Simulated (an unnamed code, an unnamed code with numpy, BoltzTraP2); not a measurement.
# Strain and the band edges of LuAs (invented, zincblende type), part 2 of 2

What does a small strain do to the gap and valleys of LuAs (invented, zincblende type)? The cell was relaxed beforehand at this level; its volume lies 34.6 % under that of the starting entry.

unnamed code; DFT LDA, scalar-relativistic, plane waves, PAW.

So far. Step 6 (Strained cell: along z, +0.5 %): At this level the gap is 1.45 eV on the k-mesh of the self-consistent run, which can miss the band edges. Step 7 (Strained cell: along z, -0.5 %): The run ends at a pressure of 0.30 GPa.

**8. Strained cell: shear along [111], +0.5 % (continued)**

From the run's Fermi level; bands 1 to 20 are filled. Levels at the listed points:

| k1 | k2 | k3 | band 18 (eV) | band 19 (eV) | band 20 (eV) | band 21 (eV) | band 22 (eV) | band 23 (eV) |
| --- | --- | --- | --- | --- | --- | --- | --- | --- |
| 0 | 0.5 | 0.5 | -3.324 | -0.7838 | -0.7171 | 0.7171 | 2.344 | 3.979 |
| 0.5 | 0 | 0.5 | -3.324 | -0.7838 | -0.7171 | 0.7171 | 2.344 | 3.979 |
| 0.5 | 0.5 | 0 | -3.324 | -0.7838 | -0.7171 | 0.7171 | 2.344 | 3.979 |
| 0 | 0.5 | 0.5 | -3.324 | -0.7838 | -0.7171 | 0.7171 | 2.344 | 3.979 |
| 0.5 | 0 | 0.5 | -3.324 | -0.7838 | -0.7171 | 0.7171 | 2.344 | 3.979 |
| 0.5 | 0.5 | 0 | -3.324 | -0.7838 | -0.7171 | 0.7171 | 2.344 | 3.979 |

The relaxation ends 1.0 meV an atom lower, with a largest force component of 4.8e-5 eV/Å.

**9. Strained cell: shear along [111], -0.5 %**

The same strain reversed: the difference of the two runs gives the linear term.

The cell differs from the one that the last finished run ended in (a 4.402 → 4.358 Å, b 4.402 → 4.358 Å, c 4.402 → 4.358 Å, α 59.3 → 60.7°, β 59.3 → 60.7°, γ 59.3 → 60.7°).

File input.yaml:

```yaml
crystal:
  lattice:
    - [-0.0309719239, 3.0817064256, 3.0817064256]
    - [3.0817064256, -0.0309719239, 3.0817064256]
    - [3.0817064256, 3.0817064256, -0.0309719239]
  atoms:
    - { symbol: Lu, position: [0.0, 0.0, 0.0] }
    - { symbol: As, position: [0.75, 0.75, 0.75] }
kpoints:
  mp_grid: { grid: [6, 6, 6] }
hamiltonian:
  xc: lda
scf:
  occupations: { method: gaussian, width: 0.01 }
  n_extra_bands: 7
output:
  forces: true
  stress: true
  eigenvalues: true
  eigenstates:
    kpoints:
      - [0.0, 0.5, 0.5]
      - [0.5, 0.0, 0.5]
      - [0.5, 0.5, 0.0]
      - [0.0, 0.5, 0.5]
      - [0.5, 0.0, 0.5]
      - [0.5, 0.5, 0.0]
  write_potential: true
  volumetric_format: npy
relax:
  adjacent_minimum: "off"
  f_tol: 0.002
  max_steps: 30
```

Command:

```sh
$ dft run input.yaml --threads 2 --pin off --max-ram 5120MiB --backend cpu --events-out ev --progress --plain --runs-dir out
```

Numbers of over 12 decimals in the logs are rounded to 6 here.

Log:

```text
[...]
Crystal: 2 atoms, lattice volume = 59.416 Å³
Basis set: ecut = 420 eV, 1175 PW (Γ)
Bands: 27, of which v1, the nominal top of the filled ones, is band 20 counted from 1 (19 counted from 0)
Symmetry: 6 space group operations
[...]
k-points: 32 of 216 (time reversal used)
[...]
k-point 31: bands = [... 16 lower, 4.2114, 5.9263, 7.6911, 7.6911, 11.6472, 12.2412, 12.2412, 13.3491, ... 3 higher]
--- Relaxed structure (5 steps of the walk, 5 accepted, 0 SCFs on fresh bases) ---
  F+E_penalty+E_count = -19268.37106244 eV   max|allowed force component| = 2.053e-5 eV/Å
  atoms:
    - { symbol: Lu, position: [0.00114068, 0.00114068, 0.00114068] }
    - { symbol: As, position: [0.748859, 0.748859, 0.748859] }
[key lines of the parts left out:]
SCF converged after 4 iterations
Free energy (F): -19268.371062 eV
Fermi energy:    8.947235 eV
P = ⅓ Tr σ = -0.0120 GPa (-0.120 kbar)
```

It took 16 s on 2 threads of Arm Neoverse V2, shared host; peak memory 0.37 GiB; 30 s of CPU time.

From the run's Fermi level; bands 1 to 20 are filled. Levels at the listed points:

| k1 | k2 | k3 | band 18 (eV) | band 19 (eV) | band 20 (eV) | band 21 (eV) | band 22 (eV) | band 23 (eV) |
| --- | --- | --- | --- | --- | --- | --- | --- | --- |
| 0 | 0.5 | 0.5 | -3.323 | -0.7819 | -0.7179 | 0.7179 | 2.345 | 3.978 |
| 0.5 | 0 | 0.5 | -3.323 | -0.7819 | -0.7179 | 0.7179 | 2.345 | 3.978 |
| 0.5 | 0.5 | 0 | -3.323 | -0.7819 | -0.7179 | 0.7179 | 2.345 | 3.978 |
| 0 | 0.5 | 0.5 | -3.323 | -0.7819 | -0.7179 | 0.7179 | 2.345 | 3.978 |
| 0.5 | 0 | 0.5 | -3.323 | -0.7819 | -0.7179 | 0.7179 | 2.345 | 3.978 |
| 0.5 | 0.5 | 0 | -3.323 | -0.7819 | -0.7179 | 0.7179 | 2.345 | 3.978 |

The relaxation ends 1.1 meV an atom lower, with a largest force component of 2.1e-5 eV/Å.

**10. Deformation potentials**

Levels of different cells share no zero. Differences between bands need none; single edges are taken against the potential at the nuclei and a deep semicore band.

This step: DFT LDA, scalar-relativistic, plane waves, PAW (unnamed code with numpy post-processing).

This step gave:

| Item | Value |
| --- | --- |
| bulk modulus | 59.2 GPa |
| conduction volume potential | 4.069 eV, from the deepest semicore band |
| valence volume potential | 2.573 eV, from the deepest semicore band |
| C11 | 63.3 GPa |
| C12 | 57.1 GPa |
| C44 | 10.9 GPa |
| Ξu of the X valleys | -2.617 eV, Herring-Vogt Xi_u of that conduction valley |
| volume deformation potential of the gap | 1.496 eV, dE_gap/dlnV |
| pressure coefficient of the gap | -25.3 meV/GPa |

Central differences at +-0.005; hydro per unit volume strain; trig: xy = yz = xz; mean over a degenerate set; potential at the nuclei: smooth potential under a Gaussian of 0.2 Å, mean over atoms; neither reference gives absolute potentials. Deformation, by row:

| strain | band | point | kx (Å⁻¹) | ky (Å⁻¹) | kz (Å⁻¹) | dE/d(strain), from the electrostatic potential at the nuclei (eV) | the same from the deepest semicore band (eV) | lowest branch less the mean (eV) | highest branch less the mean (eV) |
| --- | --- | --- | --- | --- | --- | --- | --- | --- | --- |
| hydro | conduction | X | -1.014 | 0 | 0 | 2.608 | 4.069 | - | - |
| hydro | valence | X | -1.014 | 0 | 0 | 1.112 | 2.573 | 0 | 0 |
| zz | conduction | X | -1.014 | 0 | 0 | 3.484 | 4.942 | - | - |
| zz | conduction | X | 0 | 0 | -1.014 | 0.867 | 2.324 | - | - |
| zz | valence | X | -1.014 | 0 | 0 | -0.223 | 1.235 | -0.742 | 0.742 |
| zz | valence | X | 0 | 0 | -1.014 | 3.794 | 5.252 | 0 | 0 |
| trig | conduction | X | -1.014 | 0 | 0 | -0.016 | -0.016 | - | - |
| trig | valence | X | -1.014 | 0 | 0 | 0.003 | 0.003 | -6.535 | 6.535 |

One per cent more volume, by uniform scaling, moves the gap of 1.47 eV by +15 meV.

**11. Results**

```yaml
bulk_modulus: 59.2 GPa
conduction_volume_potential: 4.069 eV, from the deepest semicore band
valence_volume_potential: 2.573 eV, from the deepest semicore band
c11: 63.3 GPa
c12: 57.1 GPa
c44: 10.9 GPa
u_of_the_x_valleys: -2.617 eV, Herring-Vogt Xi_u of that conduction valley
volume_deformation_potential_of_the_gap: 1.496 eV, dE_gap/dlnV
pressure_coefficient_of_the_gap: -25.3 meV/GPa
```

The gap changes by 1.50 eV per unit of uniform volume strain, and by -25 meV per GPa of hydrostatic pressure. Uniform shrinking of the cell narrows the gap. A stretch along a cube axis splits the equivalent conduction valleys, which repopulates them and changes the conductivity mass. Differences between bands need no reference. Shifts of a single edge depend on the reference, and neither one used here is absolute. Spin–orbit coupling is left out, which can shift and split bands of the heavier elements. The structure was built on a prototype and is not known to exist; its stability against other structures was not tested.

[Launcher and loader lines and one remark on files are left out of these logs.]

[Logs are printed without paths, hosts, clocks, repeated set-up lines and the standing remarks that a program may print on its own settings, such as how far it seeks lower states.]

[Hosts, paths, dates, database ids (printed as entryN), source tags and the programs' standing remarks are cut or masked in the printed files.]
